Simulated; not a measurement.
Records of electronic-structure calculations.

### Pd(111) + 2 layers Tc(0001) / 5.0 Å vacuum / Pd(111): current against voltage

The cell holds 24 atoms: 22 Pd and 2 Tc. Its edges and angles: a = 2.751 Å, b = 2.751 Å, c = 68.312 Å, α = 90.0°, β = 90.0°, γ = 120.0°. It derives from Pd and Tc. Regions: left lead, 13 atoms (11 Pd and 2 Tc); right lead, 11 atoms (11 Pd). Vacuum lies along c.

```
method                    : plane-wave DFT, PBE, PAW files; density and current solved under bias between two reservoirs (Landauer), atoms on ideal sites; PAW set dft+soft_1 (and 1 further level or step)
program                   : unnamed code
settings of one run       : cutoff 500 eV, 8×8×1 k-mesh, Fermi-Dirac occupations, smearing width 0.1 eV, lead face Pd(111), overlayer Tc(0001), overlayer layers 2, gap 5 A, plane to plane, PAW set dft+soft 1
cost                      : 1 run, 23 min in all on 4 threads of Intel Xeon Platinum 8259CL at 2.50GHz (Skylake/Cascade Lake), shared host (the runs of this entry)
notes                     : The program’s warnings: xc potential rough in thin density. On every other k-point the current differs by up to 9.8 % (at 0.5 V), a sign, though no proof, that the mesh serves.
conductance at 0 V        : 1.2e14 S/m²
current density at -1 V   : -1.14e14 A/m²
current density at -0.5 V : -5.93e13 A/m²
current density at 0.5 V  : 6.63e13 A/m²
current density at 1 V    : 1.16e14 A/m²
voltage drop at 1 V       : 0.973 V
```

The junction passes 1.2e14 A/m² at 1 V and has a conductance of 1.2e14 S/m² at 0 V. With 0.097 G0 per surface cell the junction lies between tunnelling and contact.

[Logs are printed without paths, hosts, clocks, repeated set-up lines and the standing remarks that a program may print on its own settings, such as how far it seeks lower states.]

[Hosts, paths, dates, database ids (printed as entryN), source tags and the programs' standing remarks are cut or masked in the printed files.]
